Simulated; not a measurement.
# 1T-SnS2 bilayer (AA) in a perpendicular field

Wanted: the out-of-plane response of the 1T-SnS2 bilayer (AA). A positive field points along +c.

Main program and level: unnamed code; plane-wave DFT, PBE-D3(BJ), built-in PAW.

## Step 1: Set-up

The cell holds 6 atoms: 4 S and 2 Sn. Its edges and angles: a = 3.700 Å, b = 3.700 Å, c = 44.230 Å, α = 90.0°, β = 90.0°, γ = 120.0°. Regions: layer 1: 1T-SnS2, 3 atoms (2 S and 1 Sn); layer 2: 1T-SnS2, 3 atoms (2 S and 1 Sn). Vacuum lies along c.

## Step 2: Relaxing the slab

The starting cell is a guess, so the in-plane lattice and the atoms are relaxed first, with the slab cut off from its images along the normal.

File input.yaml:

```yaml
crystal:
  lattice:
    - [3.7, 0.0, 0.0]
    - [-1.85, 3.204293994, 0.0]
    - [0.0, 0.0, 44.2303336865]
  atoms:
    - { symbol: S, position: [0.6666666667, 0.3333333333, 0.4250476637] }
    - { symbol: Sn, position: [0.0, 0.0, 0.4455671432] }
    - { symbol: S, position: [0.3333333333, 0.6666666667, 0.4660866225] }
    - { symbol: S, position: [0.6666666667, 0.3333333333, 0.5339133775] }
    - { symbol: Sn, position: [0.0, 0.0, 0.5544328568] }
    - { symbol: S, position: [0.3333333333, 0.6666666667, 0.5749523363] }
  periodic: [true, true, false]
kpoints:
  mp_grid: { grid: [12, 12, 1] }
hamiltonian:
  xc: pbe
  dispersion: d3bj
scf:
  occupations: { method: fermi_dirac, width: 0.05 }
  convergence: { dr2_threshold: 1.0e-09 }
relax:
  f_tol: 0.004
  max_steps: 90
  cell: {}
output:
  write_potential: true
  write_density: true
  volumetric_format: npy
```

Run with:

```sh
> dft run input.yaml --threads 2 --pin off --max-ram 3072MiB --backend cpu --events-out ev --progress --plain --runs-dir out
```

Numbers of over 12 decimals in the logs are rounded to 6 here.

What it wrote:

```text
Warning: relax.cell: scf.convergence.dr2_threshold = 1e-9 eV is looser than the 2.16944839217e-10 eV advised for a relaxation that steers and ends on the stress (1e-10 eV for each atom of the cell: 6, times the square of relax.cell.stress_2d_tol = 0.05 N/m over 16.6 Å (the atoms' height at the walk's start and 5 Å past either face), 3.007e-2 GPa, over a crystal's default 0.05). What an SCF threshold leaves in a stress goes as its square root, and in the free energy as the threshold itself, and one threshold admits the most on a small cell: [figures from the program's tests cut] Set scf.convergence.dr2_threshold to 2.16944839217e-10 eV or tighter. [rest of the remark cut]
Engine: dft, aarch64-unknown-linux-gnu
Pseudopotentials: kind: paw
Pseudopotential: S, paw, valence charge 6, recommended cutoff 420 eV (normal), S.paw
Pseudopotential: Sn, paw, valence charge 14, recommended cutoff 420 eV (normal), Sn.paw
Functional definition: PBE
  parameter kappa = 0.804
  parameter beta = 0.066725
  exchange = pbe_x(kappa = kappa, mu = beta*pi^2/3)
  correlation = pbe_c(beta = beta)
Crystal: 6 atoms, lattice volume = 524.390 Å³
Basis set: ecut = 420 eV, 10287 PW (Γ), exchange–correlation on 50×50×600 points (8 copies of the dense FFT grid, shifted against one another)
Bands: 32, of which v1, the nominal top of the filled ones, is band 26 counted from 1 (25 counted from 0)
Symmetry: 12 space group operations
Space group: P-3m1 (ITA 164), of the structure as read, at distance tolerance 8.1e-5 Å
k-points: 19 of 144
Non-local potential: S, projectors of the file, l = 0: 2, l = 1: 2, l = 2: 2
Non-local potential: Sn, projectors of the file, l = 0: 2, l = 1: 2, l = 2: 2, l = 3: 2
PAW form: soft (Blöchl's): semilocal exchange-correlation on the pseudo side does not see the compensation charge
PAW one-centre angular grid: S, 110 points (default); XC on 64 Gauss nodes
PAW one-centre angular grid: Sn, 590 points (default); XC on 64 Gauss nodes
Initial density: superposition of atomic densities (neutral atoms: chi_scale 0, normalization atom), corrected by the library's trained network
Initial wavefunctions: pseudopotential atomic-orbital guess
Functional: x = pbe(κ = 0.804, μ = 0.219515), c = pbe(β = 0.066725)
SCF iter   1: F=—  HF=-15653.538940 eV  |F-HF|=—  |Δ(HF+E_count)|=         —  Δρ=2.22e-3  dr2=4.23e-2  ethr=1.77e-3  ⟨swp⟩=21.5  Hψ=5969  notcnv=0
preconditioner: auto → Resta (q_TF=auto, 1.856 Å⁻¹)  ε∞=1.5  [insulator: Δε(μ)=1.348 eV  Ē_g=16.508 eV  σ=0.050 eV  W_gap=1.00  n_scr=26 (ndim 8)  ℏωp=11.7 eV  f_vac=0.762  D(μ)=0.00/eV (n_scr^D=0)  ε∞_Penn≈1.5  vacuum switching on, ρ_ref=2.0e-2 e/Å³]
SCF iter   2: F=—  HF=-15653.524927 eV  |F-HF|=—  |Δ(HF+E_count)|=   1.40e-2  Δρ=8.15e-4  dr2=7.94e-3  ethr=8.13e-5  ⟨swp⟩=4.4  Hψ=1757  notcnv=0  defer=28
SCF iter   3: F=—  HF=-15653.524889 eV  |F-HF|=—  |Δ(HF+E_count)|=   3.80e-5  Δρ=4.97e-4  dr2=6.22e-3  ethr=1.53e-5  ⟨swp⟩=3.9  Hψ=1473  notcnv=0  defer=27
SCF iter   4: F=—  HF=-15653.524258 eV  |F-HF|=—  |Δ(HF+E_count)|=   6.32e-4  Δρ=2.41e-4  dr2=2.18e-4  ethr=1.20e-5  ⟨swp⟩=2.9  Hψ=981  notcnv=0  defer=27
SCF iter   5: F=—  HF=-15653.524643 eV  |F-HF|=—  |Δ(HF+E_count)|=   3.86e-4  Δρ=4.96e-5  dr2=1.32e-5  ethr=4.19e-7  ⟨swp⟩=3.7  Hψ=1484  notcnv=0  defer=27
SCF iter   6: F=—  HF=-15653.524641 eV  |F-HF|=—  |Δ(HF+E_count)|=   2.37e-6  Δρ=1.41e-5  dr2=8.65e-7  ethr=2.54e-8  ⟨swp⟩=2.8  Hψ=1329  notcnv=0  defer=27
SCF iter   7: F=—  HF=-15653.524616 eV  |F-HF|=—  |Δ(HF+E_count)|=   2.53e-5  Δρ=3.27e-6  dr2=5.49e-8  ethr=1.66e-9  ⟨swp⟩=3.5  Hψ=1449  notcnv=0  defer=27
SCF iter   8: F=—  HF=-15653.524616 eV  |F-HF|=—  |Δ(HF+E_count)|=   9.39e-8  Δρ=1.06e-6  dr2=6.29e-9  ethr=1.06e-10  ⟨swp⟩=3.0  Hψ=1250  notcnv=0  defer=27
SCF iter   9: F=-15653.524616 eV  HF=-15653.524616 eV  |F-HF|=1.64e-9  |Δ(HF+E_count)|=   1.11e-8  Δρ=2.51e-7  dr2=3.21e-10  ethr=1.92e-12  ⟨swp⟩=13.9  Hψ=5751  notcnv=0
SCF 1 converged in 9 iterations: F = -15653.524616 eV  dr2 = 3.21e-10
  greatest PAW one-centre occupation: 0.994 electrons in one spin orbital (limit 2), on the Sn atom at site 4 (counted from 0), in its partial waves of l = 2
relax step   1: F+E_penalty+E_count = -15653.52461585 eV  Δ(F+E_penalty+E_count) = +0.000e0 eV  max|allowed force component| = 6.120e0 eV/Å  Δτ_max = 0.0000 Å  P = +49.387 N/m  Ω = 524.390 Å³  fix = [c, alpha, beta]  reactions: c +0.000 N/m  (9 SCF iters, accepted)
Crystal: 6 atoms, lattice volume = 542.844 Å³
Basis set: ecut = 420 eV, 10659 PW (Γ), exchange–correlation on 50×50×600 points (8 copies of the dense FFT grid, shifted against one another)
Initial density: handed on by an earlier stage of this run
Initial wavefunctions: those handed on with the density
iter 1 solved again at ethr=6.72e-4 eV; its pass at ethr=3.10e-3 eV (dr2=3.49e-1 eV) is discarded
SCF iter   1: F=—  HF=-15658.130319 eV  |F-HF|=—  |Δ(HF+E_count)|=         —  Δρ=6.37e-3  dr2=3.48e-1  ethr=6.72e-4  ⟨swp⟩=2.3  Hψ=5253  notcnv=0
preconditioner: auto → Resta (q_TF=auto, 1.845 Å⁻¹)  ε∞=1.5  [insulator: Δε(μ)=1.163 eV  Ē_g=15.971 eV  σ=0.050 eV  W_gap=1.00  n_scr=24 (ndim 8)  ℏωp=11.5 eV  f_vac=0.757  D(μ)=0.00/eV (n_scr^D=0)  ε∞_Penn≈1.5  vacuum switching on, ρ_ref=1.8e-2 e/Å³]
SCF iter   2: F=—  HF=-15658.042713 eV  |F-HF|=—  |Δ(HF+E_count)|=   8.76e-2  Δρ=2.72e-3  dr2=2.32e-2  ethr=6.69e-4  ⟨swp⟩=4.7  Hψ=1271  notcnv=0  defer=1
SCF iter   3: F=—  HF=-15658.042828 eV  |F-HF|=—  |Δ(HF+E_count)|=   1.15e-4  Δρ=1.44e-3  dr2=1.24e-2  ethr=4.45e-5  ⟨swp⟩=3.5  Hψ=1429  notcnv=0  defer=8
SCF iter   4: F=—  HF=-15658.043442 eV  |F-HF|=—  |Δ(HF+E_count)|=   6.13e-4  Δρ=7.83e-4  dr2=1.18e-2  ethr=2.38e-5  ⟨swp⟩=3.6  Hψ=1223  notcnv=0  defer=8
SCF iter   5: F=—  HF=-15658.042101 eV  |F-HF|=—  |Δ(HF+E_count)|=   1.34e-3  Δρ=3.19e-4  dr2=1.66e-3  ethr=2.27e-5  ⟨swp⟩=2.5  Hψ=746  notcnv=0  defer=8
SCF iter   6: F=—  HF=-15658.041854 eV  |F-HF|=—  |Δ(HF+E_count)|=   2.47e-4  Δρ=8.35e-5  dr2=1.34e-4  ethr=3.20e-6  ⟨swp⟩=2.9  Hψ=989  notcnv=0  defer=8
SCF iter   7: F=—  HF=-15658.041860 eV  |F-HF|=—  |Δ(HF+E_count)|=   5.97e-6  Δρ=2.37e-5  dr2=7.37e-6  ethr=2.58e-7  ⟨swp⟩=3.1  Hψ=1224  notcnv=0  defer=8
SCF iter   8: F=—  HF=-15658.041909 eV  |F-HF|=—  |Δ(HF+E_count)|=   4.94e-5  Δρ=8.63e-6  dr2=5.01e-7  ethr=1.42e-8  ⟨swp⟩=3.4  Hψ=1437  notcnv=0  defer=8
SCF iter   9: F=—  HF=-15658.041884 eV  |F-HF|=—  |Δ(HF+E_count)|=   2.50e-5  Δρ=1.47e-6  dr2=1.28e-8  ethr=9.64e-10  ⟨swp⟩=3.1  Hψ=1464  notcnv=0  defer=8
[...]
[... from here on, the SCF cycles and remarks between the steps are left out ...]
relax step   4: F+E_penalty+E_count = -15660.33983031 eV  Δ(F+E_penalty+E_count) = -4.817e-1 eV  max|allowed force component| = 3.608e-1 eV/Å  Δτ_max = 0.1922 Å  P = +0.528 N/m  Ω = 533.824 Å³  energy of the carried Pulay correction = -1.472e-3 eV  fix = [c, alpha, beta]  reactions: c +0.000 N/m  (10 SCF iters, accepted)
relax step   5: F+E_penalty+E_count = -15660.48573992 eV  Δ(F+E_penalty+E_count) = -1.459e-1 eV  max|allowed force component| = 1.768e-1 eV/Å  Δτ_max = 0.2000 Å  P = -0.734 N/m  Ω = 528.735 Å³  energy of the carried Pulay correction = -6.813e-4 eV  fix = [c, alpha, beta]  reactions: c -0.000 N/m  (10 SCF iters, accepted)
relax step   6: F+E_penalty+E_count = -15660.54730528 eV  Δ(F+E_penalty+E_count) = -6.157e-2 eV  max|allowed force component| = 1.247e-1 eV/Å  Δτ_max = 0.1946 Å  P = -0.269 N/m  Ω = 517.405 Å³  energy of the carried Pulay correction = +1.107e-3 eV  fix = [c, alpha, beta]  reactions: c -0.000 N/m  (10 SCF iters, accepted)
relax step   7: F+E_penalty+E_count = -15660.55620133 eV  Δ(F+E_penalty+E_count) = -8.896e-3 eV  max|allowed force component| = 1.611e-2 eV/Å  Δτ_max = 0.0760 Å  P = +0.022 N/m  Ω = 515.660 Å³  energy of the carried Pulay correction = +1.386e-3 eV  fix = [c, alpha, beta]  reactions: c +0.000 N/m  (11 SCF iters, accepted)
relax step   8: F+E_penalty+E_count = -15660.55670978 eV  Δ(F+E_penalty+E_count) = -5.085e-4 eV  max|allowed force component| = 5.348e-3 eV/Å  Δτ_max = 0.0211 Å  P = -0.019 N/m  Ω = 515.634 Å³  energy of the carried Pulay correction = +1.390e-3 eV  fix = [c, alpha, beta]  reactions: c -0.000 N/m  (8 SCF iters, accepted)
relax step   9: F+E_penalty+E_count = -15660.55676615 eV  Δ(F+E_penalty+E_count) = -5.637e-5 eV  max|allowed force component| = 7.920e-4 eV/Å  Δτ_max = 0.0051 Å  P = -0.003 N/m  Ω = 515.482 Å³  energy of the carried Pulay correction = +1.414e-3 eV  fix = [c, alpha, beta]  reactions: c -0.000 N/m  (7 SCF iters, accepted)
relax step  10: F+E_penalty+E_count = -15660.55617598 eV  Δ(F+E_penalty+E_count) = +5.902e-4 eV  max|allowed force component| = 8.011e-4 eV/Å  Δτ_max = 0.0000 Å  P = -0.070 N/m  Ω = 515.482 Å³  fix = [c, alpha, beta]  reactions: c -0.000 N/m  stress off target by 6.95e-2 N/m on what of the cell is left free  SCF on the basis re-selected at this cell (its energy is not comparable with the rows above)  (6 SCF iters)
relax step  11: F+E_penalty+E_count = -15660.55622219 eV  Δ(F+E_penalty+E_count) = -4.621e-5 eV  max|allowed force component| = 1.048e-3 eV/Å  Δτ_max = 0.0017 Å  P = -0.014 N/m  Ω = 515.152 Å³  energy of the carried Pulay correction = +2.290e-5 eV  fix = [c, alpha, beta]  reactions: c -0.000 N/m  (6 SCF iters, accepted)
iter 1 solved again at ethr=4.50e-7 eV; its pass at ethr=3.10e-3 eV (dr2=2.34e-4 eV) is discarded
SCF iter   1: F=—  HF=-15660.556207 eV  |F-HF|=—  |Δ(HF+E_count)|=         —  Δρ=1.46e-6  dr2=5.67e-9  ethr=4.50e-7  ⟨swp⟩=5.1  Hψ=7246  notcnv=0
eigensolver tolerance schedule: the retry pair's looser diagonalisation over-reported the residual by 41246.31 of it (diagonalisation noise at an unbounded share of the residual, at the tolerance the schedule requests for it); recorded, not acted on — ethr = c·dr2/N_el stays at c = 1.0e-1
SCF iter   2: F=—  HF=-15660.556195 eV  |F-HF|=—  |Δ(HF+E_count)|=   1.28e-5  Δρ=9.55e-7  dr2=3.05e-9  ethr=1.09e-11  ⟨swp⟩=6.9  Hψ=2860  notcnv=0
SCF iter   3: F=-15660.556195 eV  HF=-15660.556195 eV  |F-HF|=6.40e-10  |Δ(HF+E_count)|=   1.05e-9  Δρ=5.93e-7  dr2=8.96e-10  ethr=1.92e-12  ⟨swp⟩=16.1  Hψ=5949  notcnv=0
SCF 12 converged in 3 iterations: F = -15660.556195 eV  dr2 = 8.96e-10
relax step  12: F+E_penalty+E_count = -15660.55619457 eV  Δ(F+E_penalty+E_count) = +2.761e-5 eV  max|allowed force component| = 1.055e-3 eV/Å  Δτ_max = 0.0000 Å  P = -0.013 N/m  Ω = 515.152 Å³  fix = [c, alpha, beta]  reactions: c -0.000 N/m  stress off target by 1.34e-2 N/m on what of the cell is left free  SCF on the basis re-selected at this cell (its energy is not comparable with the rows above)  (3 SCF iters)
basis re-selected at this cell: Δ(F+E_penalty+E_count) = +2.761e-5 eV, ΔP = +0.000 N/m vs the last step (what re-selecting the basis moved, of the pressure what is left beyond the Pulay correction that the steps carried, after the strain that the cell walked since its last selection, with what the two solves' SCF thresholds leave and, on support functions, any second-order correction that the steps lacked; it is no m [...]
WARN: The output density's exchange-correlation potential varies sharply where the density is thin. Do not read a vacuum level from v_tot or v_xc, or from such a field of the output density. On a cell that repeats whose density bears no net charge and no dipole along the vacuum's axis use v_es (v_loc + v_h of the components); under efield.dipole_correction with no amplitude use v_es + v_field, which holds any externa [...]
SCF converged after 3 iterations
Free energy (F): -15660.556195 eV
Harris-Foulkes:  -15660.556195 eV  (|F-HF|=6.40e-10)
Internal energy: -15660.556195 eV  (E = F + TS)
E sigma→0 (E₀):  -15660.556195 eV
Entropy (-TS):   -0.000000 eV (-0.000 meV/atom)
Fermi energy:    -5.935349 eV
--- Per-component energies (eV) ---
  E_band       = -918.696051
  E_kinetic    = 800.475898
  E_local      = -159771.152005  (includes V_loc(G=0)·N_el)
  E_nonlocal   = 53.963517
  E_hartree    = 79642.476650
  E_xc         = -1149.123317
  E_vxc        = -537.085887  (∫ρ·V_xc dr)
  E_paw        = -10686.448797  (= ΣΔE_a)
  E_vpaw       = -749.851396  (= ΣTr[D̂ρ^β])
  E_aug_tail   = 0.000006  (compensation charges beyond the density's cutoff)
  E_ewald      = 75450.919028
  E_disp       = -1.667173  (pairwise vdW)
  E_smearing   = -0.000000  (= −TS)
  E_closure    = 0.000000  (closes the sum)
  Σ components = -15660.556195   (vs F -15660.556195, Δ=0.00e0)
--- Forces (eV/Å), atoms counted from 1 ---
  atom   1  S     -0.00000000    -0.00000000    -0.00105453
  atom   2  Sn     0.00000000     0.00000000    -0.00028555
  atom   3  S      0.00000000     0.00000000     0.00029229
  atom   4  S      0.00000000    -0.00000000    -0.00029229
  atom   5  Sn     0.00000000    -0.00000000     0.00028555
  atom   6  S      0.00000000     0.00000000     0.00105453
  max |Σ_I F_I| component: 1.85e-17 eV/Å
--- 2D stress c σ (N/m, compression-positive) ---
       -0.013377      -0.000000      -0.000000
       -0.000000      -0.013377      -0.000000
       -0.000000      -0.000000      -0.000000
  P = ½ c Tr σ = -0.0134 N/m
--- Band table (eV; the first three rows and the last of 19) ---
  k-point 0: bands = [... 22 lower, -6.9245, -6.9245, -6.8493, -6.8493, -4.5512, -3.9020, -2.9522, -2.9164, ... 2 higher]
  k-point 1: bands = [... 22 lower, -7.1569, -6.9651, -6.8637, -6.7743, -4.1776, -3.7801, -2.5615, -2.5131, ... 2 higher]
  k-point 2: bands = [... 22 lower, -7.6944, -6.9304, -6.8636, -6.7393, -3.9334, -3.7393, -2.1406, -1.9286, ... 2 higher]
  k-point 18: bands = [... 22 lower, -7.7348, -7.7348, -7.1495, -7.1495, -4.4164, -3.8586, -0.9855, -0.9855, ... 2 higher]
  the weakly bound empty levels are not read free of the cell's end (no_gap_told)
--- Relaxed structure (10 steps of the walk, 10 accepted, 2 SCFs on fresh bases) ---
  F+E_penalty+E_count = -15660.55619457 eV   max|allowed force component| = 1.055e-3 eV/Å   (the final SCF, on the basis selected at the relaxed cell)
  cell:  # Å, volume = 515.1516 Å³
    - [3.667263, 0, 0]
    - [-1.833632, 3.175943, 0]
    - [0, 0, 44.2303336865]
  atoms:
    - { symbol: S, position: [0.666667, 0.333333, 0.400770] }
    - { symbol: Sn, position: [-9.979901296201933e-18, 0, 0.434288] }
    - { symbol: S, position: [0.333333, 0.666667, 0.467751] }
    - { symbol: S, position: [0.666667, 0.333333, 0.532249] }
    - { symbol: Sn, position: [9.979901296201946e-18, 0, 0.565712] }
    - { symbol: S, position: [0.333333, 0.666667, 0.599230] }
```

Wall time 5.3 min (2 threads of Arm Neoverse N1, shared host); peak memory 0.82 GiB; 10 min of CPU time.

Relaxation path:

```csv
step,energy less that of the first step (eV),largest force component (eV/Å),volume (Å³)
1,0.0000,6.1201,524.39
2,-4.5173,3.4876,542.84
3,-6.3335,1.6442,541.73
4,-6.8152,0.3608,533.82
5,-6.9611,0.1768,528.74
6,-7.0227,0.1247,517.40
7,-7.0316,0.0161,515.66
8,-7.0321,0.0053,515.63
9,-7.0321,0.0008,515.48
10*,-7.0316,0.0008,515.48
11,-7.0316,0.0010,515.15
12*,-7.0316,0.0011,515.15
```

Relaxation steps marked * repeat the geometry before them on a plane-wave basis chosen anew for their cell, so energy and pressure can jump there.

Forces are held to the 12 operations that the run works with; a distortion that breaks them can't arise in this run.

```csv
cell as run,before,after,change
a (Å),3.700,3.667,-0.9 %
b (Å),3.700,3.667,-0.9 %
```

The atoms that moved most (Å, along periodic axes as changes of fractional coordinates times the final cell, across vacuum about the mean position):

```csv
atom,dx,dy,dz,length
S6,0.000,0.000,1.074,1.074
S1,0.000,0.000,-1.074,1.074
Sn2,0.000,0.000,-0.499,0.499
Sn5,0.000,0.000,0.499,0.499
S4,0.000,0.000,-0.074,0.074
S3,0.000,0.000,0.074,0.074
```

Final coordinates:

```cif
data_structure
_symmetry_space_group_name_H-M 'P 1'
_symmetry_Int_Tables_number 1
_cell_length_a 3.6673
_cell_length_b 3.6673
_cell_length_c 44.2303
_cell_angle_alpha 90.000
_cell_angle_beta 90.000
_cell_angle_gamma 120.000
_cell_volume 515.15
loop_
_atom_site_label
_atom_site_type_symbol
_atom_site_fract_x
_atom_site_fract_y
_atom_site_fract_z
_atom_site_occupancy
S1 S 0.66667 0.33333 0.40077 1
Sn2 Sn 0.00000 0.00000 0.43429 1
S3 S 0.33333 0.66667 0.46775 1
S4 S 0.66667 0.33333 0.53225 1
Sn5 Sn 0.00000 0.00000 0.56571 1
S6 S 0.33333 0.66667 0.59923 1
```

The lattice constant a goes from 3.700 to 3.667 Å.

(Part 1 of 3 ends here.)

[Logs are printed without paths, hosts, clocks, repeated set-up lines and the standing remarks that a program may print on its own settings, such as how far it seeks lower states.]

[Hosts, paths, dates, database ids (printed as entryN), source tags and the programs' standing remarks are cut or masked in the printed files.]

[Maps of the electrostatic potential energy from the program leave out the sawtooth potential of an applied field or a dipole correction, so their vacuum need not be flat; planar profiles and work functions include it.]
